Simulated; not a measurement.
**One crystal, many levels of theory: As (honeycomb bilayer)**

Aim: the gap of As (honeycomb bilayer) at several levels of theory on one structure, with the time that each takes.

Program: an electronic-structure code. Level of theory: density functionals, hybrids and G0W0, plane waves, PAW. Results are calculated unless marked as measured.

### 1. The structure

The cell holds 4 atoms: 4 As. Its edges and angles: a = 3.614 Å, b = 3.614 Å, c = 34.100 Å, α = 90.0°, β = 90.0°, γ = 120.0°. Regions: layer 1 (As-hc), 2 atoms (2 As); layer 2 (As-hc), 2 atoms (2 As). Vacuum lies along c.

The structure was relaxed with PBE-D3(BJ). At the settings of the band run the largest force is still 0.10 eV/Å. The runs that relaxed it are not among those shown. The Coulomb interaction is cut off across the vacuum.

The logs state that the PAW files were generated under PBE.

### 2. PBE on the 6×6×1 mesh

Levels along a band path and on the mesh show where this functional puts the band edges.

This step: DFT, PBE, plane waves, PAW; PAW set soft_1.

Contents of input.yaml:

```yaml
crystal:
  lattice:
    - [3.614021696, 0.0, 0.0]
    - [-1.807010848, 3.1298345985, 0.0]
    - [0.0, 0.0, 34.1]
  atoms:
    - { symbol: As, position: [0.3333333333, 0.6666666667, 0.4606872782] }
    - { symbol: As, position: [0.6666666667, 0.3333333333, 0.4201710997] }
    - { symbol: As, position: [0.0, 0.0, 0.5798289003] }
    - { symbol: As, position: [0.6666666667, 0.3333333333, 0.5394617589] }
  periodic: [true, true, false]
kpoints:
  mp_grid: { grid: [6, 6, 1] }
  band_path:
    path:
      - [0, 0, 0]
      - [0.5, 0, 0]
      - [0.3333333333333, 0.3333333333333, 0]
      - [0, 0, 0]
    npoints: 10
hamiltonian:
  xc: pbe
  pseudopotentials: { kind: paw, paw: { folder: soft_1 } }
scf:
  occupations: { method: fermi_dirac, width: 0.02 }
  n_extra_bands: 5
output:
  eigenvalues: true
  forces: true
  stress: true
  write_density: true
  write_potential: true
  elf: true
  volumetric_format: npy
```

Command:

```
> dft run input.yaml --threads 4 --pin off --max-ram 17510MiB --backend cpu --events-out ev --progress --plain --runs-dir out
```

Numbers of over 12 decimals in the logs are rounded to 6 here.

What it wrote:

```text
scf.n_extra_bands = 5 over 30 filled bands (N_el = 60.0): the run solves 35 bands
Engine: dft, aarch64-unknown-linux-gnu
Pseudopotentials: kind: paw
Pseudopotential: As, paw, valence charge 15, recommended cutoff 420 eV (normal), soft_1/As.paw
Functional definition: PBE
  parameter kappa = 0.804
  parameter beta = 0.066725
  exchange = pbe_x(kappa = kappa, mu = beta*pi^2/3)
  correlation = pbe_c(beta = beta)
Crystal: 4 atoms, lattice volume = 385.715 Å³
Basis set: ecut = 420 eV, 7433 PW (Γ), exchange–correlation on 50×50×480 points (8 copies of the dense FFT grid, shifted against one another)
Bands: 35, of which v1, the nominal top of the filled ones, is band 30 counted from 1 (29 counted from 0)
Symmetry: 6 space group operations
Space group: P3m1 (ITA 156), of the structure as read, at distance tolerance 7.3e-5 Å
k-points: 7 of 36 (time reversal used)
Non-local potential: As, projectors of the file, l = 0: 2, l = 1: 2, l = 2: 3, l = 3: 1
PAW form: soft (Blöchl's): semilocal exchange-correlation on the pseudo side does not see the compensation charge
PAW one-centre angular grid: As, 590 points (default); XC on 64 Gauss nodes
Initial density: superposition of atomic densities (neutral atoms: chi_scale 0, normalization atom)
Initial wavefunctions: pseudopotential atomic-orbital guess
Functional: x = pbe(κ = 0.804, μ = 0.219515), c = pbe(β = 0.066725)
iter 1 solved again at ethr=8.98e-4 eV; its pass at ethr=3.10e-3 eV (dr2=5.39e-1 eV) is discarded
SCF iter   1: F=—  HF=-19424.540718 eV  |F-HF|=—  |Δ(HF+E_count)|=         —  Δρ=1.32e-2  dr2=5.41e-1  ethr=8.98e-4  ⟨swp⟩=1.9  Hψ=1598  notcnv=0
preconditioner: auto → Resta (q_TF=auto, 2.001 Å⁻¹)  ε∞=2.0  [insulator: Δε(μ)=0.677 eV  Ē_g=8.659 eV  σ=0.020 eV  W_gap=1.00  n_scr=20 (ndim 8)  ℏωp=8.5 eV  f_vac=0.726  D(μ)=0.00/eV (n_scr^D=0)  ε∞_Penn≈2.0  vacuum switching on, ρ_ref=5.4e-3 e/Å³]
SCF iter   2: F=—  HF=-19424.488184 eV  |F-HF|=—  |Δ(HF+E_count)|=   5.25e-2  Δρ=7.12e-3  dr2=2.16e-1  ethr=8.98e-4  ⟨swp⟩=3.3  Hψ=460  notcnv=0
SCF iter   3: F=—  HF=-19424.580182 eV  |F-HF|=—  |Δ(HF+E_count)|=   9.20e-2  Δρ=4.71e-3  dr2=1.48e0  ethr=3.61e-4  ⟨swp⟩=4.1  Hψ=628  notcnv=0  defer=6  recentre
SCF iter   4: F=—  HF=-19424.472507 eV  |F-HF|=—  |Δ(HF+E_count)|=   1.08e-1  Δρ=1.17e-3  dr2=4.58e-2  ethr=3.61e-4  ⟨swp⟩=4.3  Hψ=641  notcnv=0  defer=5
SCF iter   5: F=—  HF=-19424.468009 eV  |F-HF|=—  |Δ(HF+E_count)|=   4.50e-3  Δρ=6.14e-4  dr2=1.37e-3  ethr=7.64e-5  ⟨swp⟩=4.1  Hψ=383  notcnv=0  defer=7
SCF iter   6: F=—  HF=-19424.468546 eV  |F-HF|=—  |Δ(HF+E_count)|=   5.37e-4  Δρ=2.01e-4  dr2=1.30e-4  ethr=2.28e-6  ⟨swp⟩=3.0  Hψ=353  notcnv=0  defer=5
SCF iter   7: F=—  HF=-19424.468649 eV  |F-HF|=—  |Δ(HF+E_count)|=   1.04e-4  Δρ=3.29e-5  dr2=4.43e-6  ethr=2.17e-7  ⟨swp⟩=2.9  Hψ=334  notcnv=0  defer=5
SCF iter   8: F=—  HF=-19424.468675 eV  |F-HF|=—  |Δ(HF+E_count)|=   2.60e-5  Δρ=1.13e-5  dr2=4.71e-7  ethr=7.39e-9  ⟨swp⟩=4.0  Hψ=537  notcnv=0  defer=5
SCF iter   9: F=-19424.468676 eV  HF=-19424.468676 eV  |F-HF|=2.30e-9  |Δ(HF+E_count)|=   7.06e-7  Δρ=2.98e-6  dr2=4.90e-8  ethr=1.67e-10  ⟨swp⟩=19.3  Hψ=2624  notcnv=0
SCF 1 converged in 9 iterations: F = -19424.468676 eV  dr2 = 4.90e-8
  Residual-converged pass: ⟨swp⟩=1.1  Hψ=274  notcnv=0  max |occ|·‖R‖ = 6.8e-9 eV (tolerance 1.0e-8 eV)  dr2=4.90e-8  dr2_onsite=3.27e-8  max |Δocc| = 1.5e-19
[...]
NSCF: frozen V_eff on 31 k-points
SCF converged after 9 iterations
Free energy (F): -19424.468676 eV
Harris-Foulkes:  -19424.468676 eV  (|F-HF|=2.30e-9)
Internal energy: -19424.468676 eV  (E = F + TS)
E sigma→0 (E₀):  -19424.468676 eV
Entropy (-TS):   -0.000000 eV (-0.000 meV/atom)
Fermi energy:    -4.424928 eV
--- Per-component energies (eV) ---
  E_band       = -1830.629337
  E_kinetic    = 385.801586
  E_local      = -181200.357462  (includes V_loc(G=0)·N_el)
  E_nonlocal   = -1571.866498
  E_hartree    = 90648.656608
  E_xc         = -279.926728
  E_vxc        = -292.471975  (∫ρ·V_xc dr)
  E_paw        = -8053.481293  (= ΣΔE_a)
  E_vpaw       = -449.025399  (= ΣTr[D̂ρ^β])
  E_aug_tail   = -0.000027  (compensation charges beyond the density's cutoff)
  E_ewald      = 80646.705138
  E_smearing   = -0.000000  (= −TS)
  E_closure    = -0.000000  (closes the sum)
  Σ components = -19424.468676   (vs F -19424.468676, Δ=0.00e0)
--- Forces (eV/Å), atoms counted from 1 ---
  atom   1  As     0.00000000    -0.00000000    -0.07720165
  atom   2  As     0.00000000     0.00000000    -0.09646551
  atom   3  As    -0.00000000     0.00000000     0.10065727
  atom   4  As    -0.00000000    -0.00000000     0.07300296
  max |Σ_I F_I| component: 6.93e-6 eV/Å
--- 2D stress c σ (N/m, compression-positive) ---
        1.697282      -0.000000       0.000000
       -0.000000       1.697282       0.000000
        0.000000       0.000000       0.000000
  P = ½ c Tr σ = 1.6973 N/m
--- Band table (eV; the first three rows and the last of 7) ---
  k-point 0: bands = [... 26 lower, -5.5659, -5.3576, -5.3576, -4.7913, -3.5975, -2.4815, -2.1148, -2.1148, ... 1 higher]
  k-point 1: bands = [... 26 lower, -6.3016, -6.2580, -5.9787, -4.7344, -3.1810, -2.8472, -1.5880 (-1.5880°), -1.2457, ... 1 higher]
  k-point 2: bands = [... 26 lower, -7.1475, -6.8304, -6.4708, -5.9411, -4.1156, -3.0225, -1.6310, -1.4101, ... 1 higher]
  k-point 6: bands = [... 26 lower, -8.1281, -7.5698, -7.3507, -6.7663, -3.6004, -3.2235, -1.4324, -0.5179, ... 1 higher]
  ° read free of the cell's end (the report's vacuum.weakly_bound_levels)
```

It took 7.6 s on 4 threads of Arm Neoverse V1, shared host; peak memory 0.78 GiB; 29 s of CPU time.

The column dr2 measures how far the density is from self-consistency, as an energy; F and HF (Harris–Foulkes) agree once it is small.

This step gave:

| Property | Result |
| --- | --- |
| filled bands | 30 |
| gap | 0.3905 eV |
| valence top at | k = (0.067, 0.067, 0.000) |
| conduction bottom at | k = (0.350, 0.000, 0.000) |
| least direct gap | 1.194 eV |
| cell height | 34.1 Å |
| thickness between outer atoms | 5.444 Å |
| ionisation potential (top face) | 4.587 eV |
| electron affinity (top face) | 4.197 eV |

Over mesh and path the gap is 0.391 eV, from k = (0.067, 0.067, 0.000) to k = (0.350, 0.000, 0.000). The least direct gap found is 1.194 eV, at k = Γ.

### 3. PBE+SOC on the 6×6×1 mesh

This run has two-component orbitals with spin-orbit coupling.

This step: DFT, PBE with spin-orbit coupling, plane waves, PAW; PAW set soft_1.

Contents of input.yaml:

```yaml
crystal:
  lattice:
    - [3.614021696, 0.0, 0.0]
    - [-1.807010848, 3.1298345985, 0.0]
    - [0.0, 0.0, 34.1]
  atoms:
    - { symbol: As, position: [0.3333333333, 0.6666666667, 0.4606872782] }
    - { symbol: As, position: [0.6666666667, 0.3333333333, 0.4201710997] }
    - { symbol: As, position: [0.0, 0.0, 0.5798289003] }
    - { symbol: As, position: [0.6666666667, 0.3333333333, 0.5394617589] }
  periodic: [true, true, false]
kpoints:
  mp_grid: { grid: [6, 6, 1] }
  band_path:
    path:
      - [0.0, 0.0, 0.0]
      - [0.5, 0.0, 0.0]
      - [0.3333333333, 0.3333333333, 0.0]
      - [0.0666666667, 0.0666666667, 0.0]
      - [0.35, 0.0, 0.0]
    npoints: 1
hamiltonian:
  xc: pbe
  pseudopotentials: { kind: paw_fr, paw: { folder: soft_1 } }
scf:
  occupations: { method: fermi_dirac, width: 0.02 }
  n_extra_bands: 10
magnetization:
  noncollinear: true
  spin_orbit: true
output:
  eigenvalues: true
  forces: true
  stress: true
```

What it wrote:

```text
[...]
non-collinear run that drives no moment, with spin-orbit: no starting moment large enough to seed its density (crystal.atoms[].spin), no starting occupations that ask for one, no magnetisation constraint and no magnetic field, so the semilocal B_xc is pinned to zero
Crystal: 4 atoms, lattice volume = 385.715 Å³
Basis set: ecut = 420 eV, 7433 PW (Γ), exchange–correlation on 50×50×480 points (8 copies of the dense FFT grid, shifted against one another)
Bands: 70, of which v1, the nominal top of the filled ones, is band 60 counted from 1 (59 counted from 0)
Symmetry: 6 space group operations + 6 with time reversal
[...]
k-points: 7 of 36 (time reversal used)
Projection manifold: j_resolved (fully-relativistic pseudo-atomic orbitals)
[...]
atom   1  As     0.00000000    -0.00000000    -0.07737279
  atom   2  As     0.00000000     0.00000000    -0.09610418
  atom   3  As    -0.00000000     0.00000000     0.10050853
  atom   4  As    -0.00000000    -0.00000000     0.07296117
  max |Σ_I F_I| component: 7.27e-6 eV/Å
--- 2D stress c σ (N/m, compression-positive) ---
        1.715643       0.000000       0.000000
       -0.000000       1.715643       0.000000
        0.000000       0.000000       0.000000
  P = ½ c Tr σ = 1.7156 N/m
--- Band table (eV; the first three rows and the last of 7) ---
  k-point 0: bands = [... 56 lower, -5.2322, -5.2322, -4.7655, -4.7655, -3.6044, -3.6044, -2.5043, -2.5043, ... 6 higher]
  k-point 1: bands = [... 56 lower, -5.9782, -5.9772, -4.7346, -4.7244, -3.1865, -3.1860, -2.8523, -2.8490, ... 6 higher]
  k-point 2: bands = [... 56 lower, -6.4662, -6.4490, -5.9437, -5.9239, -4.1156, -4.1137, -3.0248, -3.0227, ... 6 higher]
  k-point 6: bands = [... 56 lower, -7.3881, -7.3122, -6.7682, -6.7644, -3.6044, -3.5974, -3.2335, -3.2115, ... 6 higher]
  ° read free of the cell's end (the report's vacuum.weakly_bound_levels)
[key lines of the parts left out:]
SCF converged after 10 iterations
Magnetization: |M| = 0.0000 μB,  M = (+0.0000, +0.0000, +0.0000) μB
Free energy (F): -19424.975477 eV
Fermi energy:    -4.421506 eV
```

Elapsed: 30 s, on 4 threads; peak memory 2.1 GiB; 2 min of CPU time.

Numbers from this step:

```yaml
gap: 0.3670 eV
valence_top_at: k = (0.067, 0.067, 0.000)
conduction_bottom_at: k = (0.350, 0.000, 0.000)
least_direct_gap: 1.161 eV
cell_height: 34.1 Å
thickness_between_outer_atoms: 5.444 Å
ionisation_potential_top_face: 4.563 eV
electron_affinity_top_face: 4.196 eV
```

Over mesh and listed points the gap is 0.367 eV, from k = (0.067, 0.067, 0.000) to k = (0.350, 0.000, 0.000). The least direct gap found is 1.161 eV, at k = Γ. PBE+SOC against PBE: 0.367 − 0.391 = −0.024 eV, with the same mesh, set of files (read in its fully relativistic form for the spin-orbit run) and cutoff, and both edges at the same k points. The spin-orbit run sees mesh and listed points alone, so its gap is an upper bound: the coupling can move an edge off these points, the more so as this crystal has no centre of inversion, and the change over the zone, its sign included where it is small, is not known.

### 4. HSE06 on the 6×6×1 mesh

HSE06 mixes in a quarter of exact exchange at short range.

This step: DFT, HSE06, plane waves, PAW; PAW set soft_1.

input.yaml, the sections that differ from step 3:

```yaml
hamiltonian:
  xc: hse06
  pseudopotentials: { kind: paw, paw: { folder: soft_1 } }
scf:
  occupations: { method: fixed }
  n_extra_bands: 5
output:
  eigenvalues: true
  write_density: true
  write_potential: true
  elf: true
  volumetric_format: npy
# crystal, kpoints: as in step 3
# magnetization: removed
```

What it wrote:

```text
[...]
davidson cushion auto → on  (no smearing: the cushion is to keep the highest requested band from converging to the state above it; pin scf.eigensolver.cushion to override)
Crystal: 4 atoms, lattice volume = 385.715 Å³
Basis set: ecut = 420 eV, 7433 PW (Γ)
Bands: 35, of which v1, the nominal top of the filled ones, is band 30 counted from 1 (29 counted from 0)
Symmetry: 6 space group operations
[...]
k-points: 7 of 36 (time reversal used)
[...]
k-point 0: bands = [... 26 lower, -6.0412, -5.8116, -5.8116, -5.0407, -3.2924, -2.2145, -1.8239, -1.8239, ... 1 higher]
  k-point 1: bands = [... 26 lower, -6.8501, -6.7920, -6.4875, -5.0678, -2.9580, -2.6186, -1.2394, -0.8526, ... 1 higher]
  k-point 2: bands = [... 26 lower, -7.7780, -7.4324, -7.0072, -6.4210, -3.9780, -2.8284, -1.3418, -1.0452, ... 1 higher]
  k-point 6: bands = [... 26 lower, -8.8706, -8.2372, -8.0029, -7.3563, -3.4698, -3.0351, -1.0677, -0.1026, ... 1 higher]
  the weakly bound empty levels are not read free of the cell's end (exact_exchange)
[key lines of the parts left out:]
Free energy (F): -19428.918866 eV
Fermi energy:    -5.040710 eV
```

It took 2.2 min on 4 threads; peak memory 4.9 GiB.

This step gave:

- gap: 0.8375 eV
- valence top at: k = (0.067, 0.067, 0.000)
- conduction bottom at: k = (0.350, 0.000, 0.000)
- least direct gap: 1.748 eV
- ionisation potential (top face): 4.911 eV
- electron affinity (top face): 4.073 eV
- exact-exchange fraction: 0.25

Over mesh and listed points the gap is 0.838 eV, from k = (0.067, 0.067, 0.000) to k = (0.350, 0.000, 0.000). The least direct gap found is 1.748 eV, at k = Γ. On the 6×6×1 mesh alone the same run gives 1.063 eV, so that mesh misses an edge of HSE06: 1.063 − 0.838 = +0.225 eV. HSE06 against PBE: 0.838 − 0.391 = +0.447 eV, with the same mesh, files and cutoff, and both edges at the same k points. The program's warnings for this run: xc potential rough in thin density.

### 5. G0W0@PBE, 6×6×1 mesh, 568 empty bands, screening to 75 eV, PAW set soft_1 files

G0W0 replaces the xc potential by a self-energy built once from the orbitals of the start. Levels are corrected in the window of bands that the input names, at points of the mesh.

This step: G0W0 on PBE, plane waves, PAW; PAW set soft_1.

Contents of input.yaml:

```yaml
crystal:
  lattice:
    - [3.614021696, 0.0, 0.0]
    - [-1.807010848, 3.1298345985, 0.0]
    - [0.0, 0.0, 34.1]
  atoms:
    - { symbol: As, position: [0.3333333333, 0.6666666667, 0.4606872782] }
    - { symbol: As, position: [0.6666666667, 0.3333333333, 0.4201710997] }
    - { symbol: As, position: [0.0, 0.0, 0.5798289003] }
    - { symbol: As, position: [0.6666666667, 0.3333333333, 0.5394617589] }
  periodic: [true, true, false]
kpoints:
  mp_grid: { grid: [6, 6, 1] }
hamiltonian:
  xc: pbe
  pseudopotentials: { kind: paw, paw: { folder: soft_1 } }
scf:
  occupations: { method: fixed }
  convergence: { dr2_threshold: 1.0e-10 }
gw:
  n_empty_bands: 568
  ecut_chi: 75.0
  qp_bands: [v2, c2]
  qp_kpoints: band_edges
  screening: { model: contour_deformation }
```

What it wrote:

```text
[...]
Crystal: 4 atoms, lattice volume = 385.715 Å³
Basis set: ecut = 420 eV, 7433 PW (Γ)
Bands: 36, of which v1, the nominal top of the filled ones, is band 30 counted from 1 (29 counted from 0)
Symmetry: 6 space group operations
[...]
k-points: 7 of 36 (time reversal used)
[...]
3    32     -3.4609    -8.4148    -3.4165   -12.0654  0.7457    -3.2237    -3.2268  root
     6    29     -7.3507   -15.6160     2.0201   -13.1415  0.6878    -7.8130    -7.8051  root *
     6    30     -6.7661   -15.8219     1.6953   -13.7062  0.7078    -7.1937    -7.1865  root *
     6    31     -3.6002    -7.8323    -3.2814   -11.3033  0.7357    -3.4117    -3.4107  root *
     6    32     -3.2234    -8.1447    -3.3963   -11.7877  0.7369    -2.9755    -2.9768  root *
[key lines of the parts left out:]
SCF converged after 15 iterations
Free energy (F): -19424.468667 eV
Fermi energy:    -4.734271 eV
```

The job ended after 11 min (4 threads; peak memory 7 GiB; 44 min of CPU time).

This step gave:

- bands summed: 598
- plane waves in the screening matrix: 607
- G0W0 gap over the corrected points: 1.199 eV
- k of the valence top: 0, 0.1667, 0
- k of the conduction bottom: 0, 0.3333, 0
- starting gap on the mesh: 0.6188 eV
- Z at the valence top: 0.7314
- Z at the conduction bottom: 0.7452
- least direct G0W0 gap over the corrected points: 1.955 eV

Over 5 of 7 irreducible mesh points the G0W0 gap is 1.199 eV, from k = (0.000, 0.167, 0.000) to k = (0.000, 0.333, 0.000). The PBE gap of this run on the mesh is 0.619 eV. The two states that bound the G0W0 gap lie that far apart at the start, so the correction of the gap is 1.199 − 0.619 = +0.580 eV. The program's warnings for this run: eigensolver not converged.

[end of part 1 of 2]

[Paths, hosts, dates, memory and timing lines, banners, echoed tables and standing remarks are left out of the program output.]

[Logs are printed without paths, hosts, clocks, repeated set-up lines and the standing remarks that a program may print on its own settings, such as how far it seeks lower states.]

[Runs of the session that timed out or met a known fault of the program may be left out.]

[Cells called generated may have been cut or substituted from an entry of the Crystallography Open Database or the Materials Project.]

[Hosts, paths, dates, database ids (printed as entryN), source tags and the programs' standing remarks are cut or masked in the printed files.]
